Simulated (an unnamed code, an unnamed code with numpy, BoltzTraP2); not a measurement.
# LiTlF2 (invented, CuAu-ordered zincblende type): band edges, effective masses and transport, part 3 of 3

Wanted: the gap, valleys, effective masses and constant-relaxation-time transport of LiTlF2 (invented, CuAu-ordered zincblende type).

unnamed code; DFT PBEsol, scalar-relativistic, plane waves, PAW.

So far, gap on the ground-state mesh (eV): step 2 (a first look on a coarse mesh) 0.952; step 3 (rough relaxation) 1.47; step 4 (relaxation) 1.30; step 5 (tighter thresholds) 1.29; step 6 (bands over the whole zone) 1.29. The relaxed cell has a = 3.409, c = 5.652 Å (conventional setting).

### Step 7. Effective masses

Central differences along 13 directions give the curvature at each extremum. Two step lengths are used, which the caption names.

Contents of input.yaml:

```yaml
crystal:
  lattice:
    - [3.4089695521, 0.0, 0.0]
    - [0.0, 3.4089695521, 0.0]
    - [0.0, 0.0, 5.6522116213]
  atoms:
    - { symbol: Li, position: [0.0, 0.0, 0.0] }
    - { symbol: Tl, position: [0.5, 0.5, 0.5] }
    - { symbol: F, position: [0.0, 0.5, 0.1633309012] }
    - { symbol: F, position: [0.5, 0.0, 0.8366690988] }
kpoints:
  mp_grid: { grid: [8, 8, 6] }
hamiltonian:
  xc: pbesol
scf:
  occupations: { method: gaussian, width: 0.01 }
  n_extra_bands: 10
output:
  eigenvalues: true
  eigenstates:
    kpoints:
      - [0.0, -0.5, 0.0]
      - [0.004340435, -0.5, 0.0]
      - [0.0, -0.495659565, 0.0]
      - [0.0, -0.5, 0.007196619]
      - [0.003069151, -0.496930849, 0.0]
      - [0.003069151, -0.503069151, 0.0]
      - [0.003069151, -0.5, 0.005088778]
      - [0.003069151, -0.5, -0.005088778]
      [... 98 more points cut here ...]
checkpoint:
  read: start.run
  write: ck
  compress: false
  write_wavefunctions: false
  write_every: 100000
```

Started as:

```sh
$ dft run input.yaml --threads 2 --pin off --max-ram 5120MiB --backend cpu --events-out ev --progress --plain --runs-dir out
```

Numbers of over 12 decimals in the logs are rounded to 6 here.

Output:

```text
[...]
Crystal: 4 atoms, lattice volume = 65.685 Å³
Basis set: ecut = 420 eV, 1295 PW (Γ)
Bands: 25, of which v1, the nominal top of the filled ones, is band 15 counted from 1 (14 counted from 0)
Symmetry: 8 space group operations
[...]
k-points: 60 of 384 (time reversal used)
[...]
SCF iter   2: F=-13102.636331 eV  HF=-13102.636331 eV  |F-HF|=1.81e-9  |Δ(HF+E_count)|=   1.01e-8  Δρ=9.06e-7  dr2=2.68e-10  ethr=2.97e-12  ⟨swp⟩=4.6  Hψ=4893  notcnv=0
SCF 1 converged in 2 iterations: F = -13102.636331 eV  dr2 = 2.68e-10
[...]
SCF converged after 2 iterations
Free energy (F): -13102.636331 eV
[...]
Internal energy: -13102.636331 eV  (E = F + TS)
E sigma→0 (E₀):  -13102.636331 eV
Fermi energy:    4.888369 eV
[...]
--- Band table (eV; the first three rows and the last of 60) ---
  k-point 0: bands = [... 11 lower, 0.9292, 1.6804, 1.6804, 1.8457, 8.3194, 11.8815, 12.7756, 12.7756, ... 6 higher]
  k-point 1: bands = [... 11 lower, 0.8412, 1.6542, 1.6542, 2.0837, 8.0041, 12.1016, 12.7624, 12.7624, ... 6 higher]
  k-point 2: bands = [... 11 lower, 0.8989, 1.5964, 1.5964, 2.5161, 7.4136, 12.4585, 12.7363, 12.7363, ... 6 higher]
  k-point 59: bands = [... 11 lower, 0.7451, 0.7451, 0.8448, 4.2441, 7.3131, 7.3131, 11.3991, 12.5540, ... 6 higher]
```

Elapsed: 7.7 s, on 2 threads of Intel Xeon Platinum 8375C at 2.90GHz (Ice Lake), shared host; peak memory 0.45 GiB; 15 s of CPU time.

This step gave:

- gap: 1.289 eV
- least direct gap at the extrema: 2.261 eV

Principal masses from central differences at 0.008 and 0.03 1/Å; none where several bands meet, where no mass tensor could be fitted or where the gap at the point is too small for a parabola. Band extrema:

```tsv
band	point	k1	k2	k3	valleys in the zone	degeneracy	E - E_VBM (eV)	direct gap there (eV)	m1 (m_e)	m2 (m_e)	m3 (m_e)	DOS mass of one valley (m_e)	conductivity mass (m_e)	non-parabolicity (1/eV)
conduction	X	0	-0.5	0	2	1	1.289	2.261	0.224	1.51	6.78	1.32	0.569	-
valence	A	-0.5	-0.5	-0.5	1	1	0	3.069	0.472	0.472	2.18	0.786	0.639	-
```

Cartesian directions of the cell. Directional masses, by row:

```tsv
band	point	branch from the edge	offset from the edge (eV)	m along 100 (m_e)	m along 010 (m_e)	m along 001 (m_e)	m along 110 (m_e)	m along 101 (m_e)	m along 011 (m_e)	m along 111 (m_e)
conduction	X	1	0	1.52	0.225	6.87	0.39	2.47	0.434	0.569
valence	A	1	0	0.473	0.473	2.19	0.473	0.78	0.78	0.635
```

Band alignment, in eV, zero at the valence-band maximum:

```tsv
	energy (eV)
conduction X	1.29
valence A	0.00
```

The refined gap is 1.289 eV, within a few meV of the value on the ground-state mesh. Spin–orbit coupling is left out, and with these heavy atoms it can move the edges and change the masses.

### Step 8. Transport from the interpolated bands

The bands are interpolated by star functions and summed on a fine mesh. With rigid bands and one relaxation time τ, the Seebeck coefficient is free of τ and the conductivities scale with it.

This step: DFT PBEsol, scalar-relativistic, plane waves, PAW (unnamed code with numpy post-processing).

This step gave:

- hole density-of-states mass at 300 K: 0.815 m_e, all valleys
- electron density-of-states mass at 300 K: 2.21 m_e, all valleys; rough where light
- gap used: 1.289 eV

Rigid bands, constant relaxation time; rows that the mesh does not resolve are left out; y agrees with x. Transport, by row, the first 40 of 48 rows:

```tsv
T (K)	doping (cm^-3, + holes)	mu - E_VBM (eV)	S x (uV/K)	S z (uV/K)	sigma/tau x (1/(Ω m s))	sigma/tau z (1/(Ω m s))	kappa_e/tau x (W/(m K s))	kappa_e/tau z (W/(m K s))	S² sigma/tau x (W/(m K² s))	S² sigma/tau z (W/(m K² s))	R_H, B along z (cm³/C)	Lorenz number (1e-8 V²/K²)	conductivity mass (m_e)	minority/majority carriers	mean S with tau ~ 1/DOS (uV/K)
300	-1.00e21	1.448	-57.5	-28.3	7.06e19	1.00e18	4.61e14	6.98e12	2.34e11	8.02e8	-0.00321	2.18	0.594	8.90e-27	-55.6
300	-3.00e20	1.351	-132.9	-81.1	2.14e19	5.52e17	1.25e14	2.67e12	3.78e11	3.64e9	-0.0104	1.94	0.585	1.20e-24	-109.5
300	-1.00e20	1.304	-213.5	-164.3	7.16e18	2.37e17	4.07e13	9.42e11	3.26e11	6.41e9	-0.0308	1.89	0.581	2.30e-23	-172.5
300	-3.00e19	1.266	-310.7	-264.3	2.15e18	7.79e16	1.20e13	2.88e11	2.08e11	5.44e9	-0.102	1.86	0.579	3.40e-22	-262.8
300	-1.00e19	1.235	-403.4	-357.8	7.17e17	2.66e16	4.00e12	9.63e10	1.17e11	3.41e9	-0.304	1.85	0.579	3.30e-21	-353.3
300	-3.00e18	1.203	-506.4	-461.2	2.15e17	8.06e15	1.20e12	2.89e10	5.52e10	1.71e9	-1.01	1.84	0.578	3.80e-20	-455.6
300	-1.00e18	1.175	-600.9	-555.7	7.17e16	2.69e15	3.99e11	9.65e9	2.59e10	8.32e8	-3.04	1.84	0.578	3.40e-19	-549.8
300	-1.00e17	1.115	-799.2	-754.1	7.17e15	2.70e14	3.99e10	9.66e8	4.58e9	1.53e8	-30.4	1.84	0.578	3.40e-17	-748
300	1.00e17	0.1349	665	660.1	5.59e15	1.16e15	3.12e10	6.06e9	2.47e9	5.08e8	62.5	1.85	0.685	3.40e-17	611.8
300	1.00e18	0.0749	467	462.1	5.58e16	1.16e16	3.13e11	6.06e10	1.22e10	2.49e9	6.25	1.85	0.685	3.40e-19	414
300	3.00e18	0.0456	373.3	368.3	1.67e17	3.48e16	9.41e11	1.82e11	2.33e10	4.73e9	2.08	1.86	0.686	3.60e-20	320.8
300	1.00e19	0.0111	272.7	267.5	5.55e17	1.15e17	3.17e12	6.12e11	4.13e10	8.25e9	0.625	1.89	0.69	2.90e-21	221.9
300	3.00e19	-0.0263	186.5	180.6	1.64e18	3.38e17	9.77e12	1.86e12	5.72e10	1.10e10	0.208	1.97	0.699	2.20e-22	139.3
300	1.00e20	-0.0861	107.9	99	5.27e18	1.05e18	3.41e13	6.17e12	6.13e10	1.03e10	0.0625	2.14	0.729	6.60e-24	66.8
300	3.00e20	-0.1783	61.5	41.6	1.46e19	2.51e18	1.02e14	1.54e13	5.51e10	4.36e9	0.0208	2.31	0.802	6.30e-26	24.5
300	1.00e21	-0.3495	27.3	-0.9	4.00e19	3.47e18	2.80e14	2.45e13	2.97e10	3000000	0.00614	2.33	1.01	2.50e-29	13.7
600	-1.00e21	1.442	-101.7	-65.9	7.03e19	9.66e17	8.07e14	1.17e13	7.27e11	4.20e9	-0.00322	1.91	0.597	4.30e-14	-97.5
600	-3.00e20	1.324	-195.4	-142.5	2.13e19	4.21e17	2.18e14	3.67e12	8.12e11	8.56e9	-0.0106	1.7	0.591	1.40e-12	-179.7
600	-1.00e20	1.252	-286.6	-231.3	7.10e18	1.62e17	7.04e13	1.22e12	5.84e11	8.68e9	-0.0315	1.65	0.588	1.70e-11	-263.4
600	-3.00e19	1.184	-389	-333.2	2.13e18	5.14e16	2.09e13	3.66e11	3.23e11	5.70e9	-0.105	1.63	0.588	2.10e-10	-362.5
600	-1.00e19	1.126	-483.2	-427.4	7.11e17	1.74e16	6.95e12	1.22e11	1.66e11	3.18e9	-0.314	1.62	0.587	2.00e-9	-455.7
600	-3.00e18	1.063	-586.8	-531	2.13e17	5.25e15	2.08e12	3.66e10	7.35e10	1.48e9	-1.05	1.62	0.587	2.20e-8	-559
600	-1.00e18	1.006	-681.5	-625.6	7.11e16	1.75e15	6.95e11	1.22e10	3.30e10	6.86e8	-3.14	1.62	0.587	2.00e-7	-653.5
600	-1.00e17	0.8869	-879.8	-823.7	7.11e15	1.75e14	6.99e10	1.30e9	5.50e9	1.19e8	-31.4	1.63	0.587	2.00e-5	-851.7
600	1.00e17	0.3275	762.3	741.6	5.19e15	9.89e14	5.87e10	8.15e9	3.02e9	5.44e8	62.8	1.84	0.744	2.00e-5	700.8
600	1.00e18	0.2082	564.1	543.2	5.19e16	9.88e15	5.81e11	8.14e10	1.65e10	2.92e9	6.28	1.82	0.744	2.00e-7	502.6
600	3.00e18	0.1508	469.8	448.8	1.56e17	2.96e16	1.74e12	2.44e11	3.43e10	5.96e9	2.09	1.83	0.745	2.20e-8	408.4
600	1.00e19	0.0865	367.3	345.9	5.17e17	9.79e16	5.83e12	8.10e11	6.97e10	1.17e10	0.628	1.84	0.747	1.90e-9	306.2
600	3.00e19	0.0238	276	253.4	1.54e18	2.88e17	1.75e13	2.41e12	1.17e11	1.85e10	0.209	1.86	0.755	1.90e-10	215.8
600	1.00e20	-0.0576	183.4	156.5	4.98e18	8.90e17	5.88e13	7.68e12	1.67e11	2.18e10	0.0627	1.93	0.779	1.20e-11	125.4
600	3.00e20	-0.1611	113.5	75.7	1.40e19	2.14e18	1.72e14	1.98e13	1.80e11	1.22e10	0.0209	2.02	0.844	5.30e-13	61.1
600	1.00e21	-0.3429	53.3	4.7	3.87e19	3.32e18	4.93e14	3.91e13	1.10e11	73000000	0.00618	2.12	1.05	4.70e-15	24.6
900	-1.00e21	1.429	-133.1	-100.2	6.98e19	9.17e17	1.12e15	1.57e13	1.24e12	9.21e9	-0.00323	1.78	0.601	1.10e-9	-127.9
900	-3.00e20	1.284	-232.1	-185.2	2.11e19	3.52e17	3.06e14	4.69e12	1.14e12	1.21e10	-0.0107	1.61	0.596	2.40e-8	-220.9
900	-1.00e20	1.184	-325.4	-275.4	7.05e18	1.28e17	9.93e13	1.55e12	7.47e11	9.74e9	-0.0319	1.56	0.594	2.60e-7	-310.9
900	-3.00e19	1.086	-428.7	-377.7	2.12e18	3.98e16	2.95e13	4.66e11	3.89e11	5.68e9	-0.106	1.55	0.593	3.10e-6	-412.7
900	-1.00e19	0.9996	-523.2	-471.7	7.06e17	1.34e16	9.86e12	1.61e11	1.93e11	2.99e9	-0.318	1.55	0.593	2.80e-5	-506.7
900	-3.00e18	0.9058	-626.5	-572.3	2.12e17	4.05e15	3.08e12	6.76e10	8.32e10	1.33e9	-1.06	1.62	0.593	3.20e-4	-609
900	-1.00e18	0.8206	-717.8	-640.8	7.09e16	1.37e15	1.40e12	7.81e10	3.65e10	5.64e8	-3.15	2.24	0.592	0.0028	-692.6
900	-1.00e17	0.658	-692.3	77.2	9.81e15	3.52e14	3.17e12	2.48e11	4.70e9	2090000	-16.8	36.7	-	0.19	-329.9
```

Mean of the diagonal. Seebeck coefficient against p-type doping:

```tsv
p-type doping (cm^-3)	300 K (μV/K)	600 K (μV/K)	900 K (μV/K)
1.0e17	663	755	504
1.0e18	465	557	603
3.0e18	372	463	514
1.0e19	271	360	411
3.0e19	185	268	318
1.0e20	105	174	219
3.0e20	54.9	101	136
1.0e21	17.9	37.1	56.8
```

The density of states by energy, zero at the valence-band maximum; read off at these points:

energy (eV), density of states (states/eV/cell) and a bar:
```
    -1.40       2.13 ##############################
    -1.20       1.69 ########################
    -1.00       1.56 ######################
    -0.80       0.74 ##########
    -0.60       0.52 #######
    -0.40       0.34 #####
    -0.20       0.19 ###
     0.00       0.01 
     0.20       0.00 
     0.40       0.00 
     0.60       0.00 
     0.80       0.00 
     1.00       0.00 
     1.20       0.00 
     1.40       0.53 #######
     1.60       0.56 ########
     1.80       0.55 ########
     2.00       0.59 ########
     2.20       0.57 ########
     2.40       0.72 ##########
     2.60       0.74 ##########
     2.76       0.83 ############
```

The hot, lightly doped rows show conduction by both carriers. Its onset is set by the gap, which a semilocal level does not get right.

Settings: bands on 18×18×10 points, 2070 star functions (5 a point), sums on 99×99×60; no shift of the gap.

The thermal density-of-states mass of electrons, 2.2 mₑ, agrees with 2.1 mₑ from the curvature and the valley count.

### Step 9. The same bands in BoltzTraP2

A public code on the same bands checks the own sums.

This step: DFT PBEsol, scalar-relativistic, plane waves, PAW; rigid bands, constant relaxation time (BoltzTraP2 26.3.1).

Started as:

```sh
$ btp2 -vv -n 2 interpolate -m 8 -e -0.1 -E 0.1 boltztrap.boltztrap
$ btp2 -vv -n 2 integrate interpolation.bt2 300:1000:300
```

Output:

```text
[... loader messages cut ...]
INFO    │ successfully loaded a VASP calculation
INFO    │ Fermi energy: 0.179644
INFO    │ Number of independent second-order linear response tensors: 2
INFO    │ Nvalence (before BANDANA) = 30.0
INFO    │ BANDANA output
INFO    │ 14 0.067828 0.155966 True
INFO    │ 15 0.203324 0.322607 True
INFO    │ 16 0.251587 0.463135 True
INFO    │ Nvalence (after BANDANA chops off low and high lying bands) = 2.0
INFO    │ there are 330 irreducible k points in the input
INFO    │ 2640 irreducible k points have been requested
INFO    │ 16 unique rotations
INFO    │ 42240 total k points in the sphere
INFO    │ 3052 irreducible k points have been generated
INFO    │ the interpolation took 0.588 s
INFO    │ about to save the results to <dir>
INFO    │ saving the results took 0.0883 s
INFO    │ successfully loaded a BT2 calculation
INFO    │ Fermi energy: 0.179644
INFO    │ sucessfully loaded interpolation.bt2
INFO    │ rebuilding the bands took 0.473 s
INFO    │ computing the DOS took 0.215 s
INFO    │ smoothing the DOS took 0.000643 s
INFO    │ Temperatures: [300. 600. 900.]
INFO    │ Fermi level from DFT: 0.179644
INFO    │ Refined Fermi level: 0.179681
INFO    │ Intrinsic chemical potential for each T: [0.17968097 0.17968097 0.17968097]
INFO    │ Chemical potentials: [0.09418791 0.09466287 0.09513783 0.09561279 0.09608775 0.09656271
INFO    │  ...
INFO    │ computing the FD moments took 0.272 s
INFO    │ trace output file: interpolation.trace
INFO    │ conductivity/seebeck output file: interpolation.condtens
INFO    │ Hall coefficient output file: interpolation.halltens
INFO    │ JSON output file: interpolation.btj
```

Run time: 6 s. Hardware: 2 threads; peak memory 0.55 GiB.

Resolved: 1.6 or more steps of the interpolation mesh to the thermal or Fermi wavevector, and some 400 points in the thermal shell; interpolated between the rows of .condtens and .halltens to the stated doping; y agrees with x. Transport, by row:

```tsv
T (K)	doping (cm^-3, + holes)	mu - E_VBM (eV)	S x (uV/K)	S z (uV/K)	sigma/tau x (1/(Ω m s))	sigma/tau z (1/(Ω m s))	kappa_e/tau x (W/(m K s))	kappa_e/tau z (W/(m K s))	R_H xyz, B along z (cm³/C)	resolved by the mesh
300	-1.00e21	1.448	-55.6	-29.8	7.24e19	1.01e18	4.44e14	6.93e12	-0.0031	no
300	-3.00e20	1.352	-130.3	-82	2.15e19	5.53e17	1.28e14	2.65e12	-0.0104	no
300	-1.00e20	1.304	-215.2	-164.6	7.18e18	2.37e17	3.95e13	9.53e11	-0.0306	yes
300	-3.00e19	1.266	-312.4	-264.3	2.13e18	7.76e16	1.20e13	2.91e11	-0.103	yes
300	-1.00e19	1.235	-403.8	-358	7.11e17	2.64e16	4.08e12	9.70e10	-0.307	yes
300	-1.00e18	1.175	-600.3	-556	7.12e16	2.67e15	4.11e11	9.70e9	-3.06	yes
300	1.00e18	0.0761	465.6	457.2	5.37e16	1.15e16	3.13e11	6.30e10	6.53	yes
300	1.00e19	0.0121	272	263.9	5.36e17	1.14e17	3.18e12	6.35e11	0.65	yes
300	3.00e19	-0.026	186.9	179.5	1.60e18	3.33e17	9.79e12	1.90e12	0.215	yes
300	1.00e20	-0.0868	109.7	100.5	5.23e18	1.04e18	3.41e13	6.20e12	0.063	no
300	3.00e20	-0.1786	60.9	40.7	1.46e19	2.52e18	1.01e14	1.55e13	0.0207	yes
300	1.00e21	-0.3495	26.7	-1.8	4.02e19	3.46e18	2.79e14	2.45e13	0.00612	yes
600	-1.00e21	1.442	-101.6	-65.9	7.04e19	9.69e17	8.09e14	1.17e13	-0.00321	yes
600	-3.00e20	1.324	-195.6	-142.8	2.13e19	4.22e17	2.18e14	3.67e12	-0.0106	yes
600	-1.00e20	1.252	-286.8	-231.5	7.12e18	1.62e17	7.05e13	1.22e12	-0.0314	yes
600	-3.00e19	1.184	-389.2	-333.4	2.14e18	5.14e16	2.09e13	3.67e11	-0.105	yes
600	-1.00e19	1.126	-483.5	-427.6	7.12e17	1.74e16	6.96e12	1.22e11	-0.313	yes
600	-1.00e18	1.006	-681.7	-625.8	7.12e16	1.75e15	6.93e11	1.22e10	-3.13	yes
600	1.00e18	0.2085	564.8	542.6	5.12e16	9.84e15	5.80e11	8.28e10	6.38	yes
600	1.00e19	0.0867	368	345.5	5.10e17	9.75e16	5.82e12	8.23e11	0.637	yes
600	3.00e19	0.0239	276.9	253.3	1.52e18	2.87e17	1.75e13	2.43e12	0.212	yes
600	1.00e20	-0.058	184.2	156.8	4.96e18	8.90e17	5.86e13	7.69e12	0.063	yes
600	3.00e20	-0.1614	113.7	75.6	1.40e19	2.14e18	1.72e14	1.98e13	0.0209	yes
600	1.00e21	-0.343	53.1	4.4	3.87e19	3.32e18	4.93e14	3.91e13	0.00618	yes
900	-1.00e21	1.429	-133.1	-100.2	7.00e19	9.18e17	1.12e15	1.57e13	-0.00322	yes
900	-3.00e20	1.284	-232.2	-185.3	2.12e19	3.52e17	3.06e14	4.69e12	-0.0106	yes
900	-1.00e20	1.185	-325.5	-275.5	7.06e18	1.28e17	9.93e13	1.55e12	-0.0318	yes
900	-3.00e19	1.086	-428.8	-377.8	2.12e18	3.99e16	2.95e13	4.66e11	-0.106	yes
900	-1.00e19	0.9998	-523.3	-471.8	7.07e17	1.34e16	9.85e12	1.61e11	-0.318	yes
900	-1.00e18	0.8208	-717.8	-640.7	7.10e16	1.38e15	1.40e12	7.79e10	-3.15	yes
900	1.00e18	0.3658	613.9	583	4.80e16	8.00e15	1.36e12	8.84e10	6.28	yes
900	1.00e19	0.1854	424.2	386.1	4.75e17	7.90e16	7.55e12	7.74e11	0.637	yes
900	3.00e19	0.0959	331.4	292.4	1.42e18	2.32e17	2.24e13	2.29e12	0.212	yes
900	1.00e20	-0.0118	233.4	191.4	4.63e18	7.22e17	7.41e13	7.29e12	0.0635	yes
900	3.00e20	-0.1337	152.2	103	1.31e19	1.77e18	2.15e14	1.94e13	0.0211	yes
900	1.00e21	-0.33	76.7	16.7	3.68e19	3.06e18	6.40e14	4.46e13	0.00625	yes
```

Where its mesh resolves the carriers it lies within 3 µV/K of the own sums, in the mean over directions.

### Step 10. Transport again, with the gap or the interpolation changed

Another number of star functions tests whether the interpolation has settled.

This step: DFT PBEsol, scalar-relativistic, plane waves, PAW (unnamed code with numpy post-processing).

Numbers from this step:

| Quantity | Value |
| --- | --- |
| hole density-of-states mass at 300 K | 0.817 m_e, all valleys |
| electron density-of-states mass at 300 K | 2.18 m_e, all valleys; rough where light |

Mean of the diagonal. The Seebeck coefficient by n-type doping:

```tsv
n-type doping (cm^-3)	300 K (μV/K)	600 K (μV/K)	900 K (μV/K)
1.0e17	-787	-862	-437
1.0e18	-589	-664	-692
3.0e18	-494	-569	-609
1.0e19	-391	-466	-506
3.0e19	-298	-371	-412
1.0e20	-200	-269	-309
3.0e20	-	-178	-216
1.0e21	-45.9	-89.5	-122
```

Mean of the diagonal. Table of Seebeck coefficient by p-type doping:

```tsv
p-type doping (cm^-3)	300 K (μV/K)	600 K (μV/K)	900 K (μV/K)
1.0e17	663	755	503
1.0e18	465	557	603
3.0e18	371	463	514
1.0e19	270	360	411
3.0e19	-	268	318
1.0e20	105	174	219
3.0e20	54.6	101	136
1.0e21	17.9	37.1	56.8
```

The hot, lightly doped rows show conduction by both carriers. Its onset is set by the gap, which a semilocal level does not get right.

Settings: bands on 18×18×10 points, 461 star functions (1 a point), sums on 60×60×33; no shift of the gap.

For p-type 1e18 cm⁻³ at 900 K the Seebeck coefficient goes from 603 to 603 µV/K.

### Step 11. Outcome

```yaml
gap: 1.289 eV, indirect
valence_band_maximum: A
conduction_band_minimum: X
electron_masses_m: 0.224, 1.51, 6.78
electron_valleys: 2
hole_masses_m: 0.472, 0.472, 2.18
seebeck_coefficient_at_300_k_n_type_1e19_cm_minus3_x_y_z: -403, -403, -358 µV/K
seebeck_coefficient_at_300_k_p_type_1e19_cm_minus3_x_y_z: 273, 273, 268 µV/K
```

**Reading.** LiTlF2 (invented, CuAu-ordered zincblende type) has an indirect gap of 1.29 eV at this level, from A to X, with conductivity masses of 0.57 mₑ (from the curvature) for electrons and 0.64 mₑ for holes. The conduction valley is strongly anisotropic: its heaviest mass is 30 times its lightest. At 1e20 cm⁻³ and 300 K the power factor over τ is larger for electrons, by a factor of 5.0; equal relaxation times are assumed, which favours heavy bands. At low doping and high temperature, carriers excited across this gap cut the Seebeck coefficient and raise the Lorenz number. BoltzTraP2 and the finer own interpolation differ by 0 µV/K in the median over 33 shared points, 3 at most. Between 1e17 and 1e18 cm⁻³ the Seebeck coefficient of holes falls by 198 µV/K, the (k/e) ln 10 = 198 µV/K a decade of a non-degenerate gas. The Lorenz number goes from 1.85 there (1.86 for one parabolic band at constant τ) to 2.33 at 1e21 cm⁻³, near the degenerate limit of 2.44, in 1e-8 V²/K². Semilocal functionals usually give gaps that are too small, and light masses that are too light along with them. Spin–orbit coupling is left out, which can shift and split bands of the heavier elements. The structure was built on a prototype and is not known to exist; its stability against other structures was not tested. Heavy hole masses rest on level differences of a few meV, which the changing plane-wave count disturbs at this cutoff; they can be off by a quarter.

[Launcher and loader lines and one remark on files are left out of these logs.]

[Logs are printed without paths, hosts, clocks, repeated set-up lines and the standing remarks that a program may print on its own settings, such as how far it seeks lower states.]

[Hosts, paths, dates, database ids (printed as entryN), source tags and the programs' standing remarks are cut or masked in the printed files.]
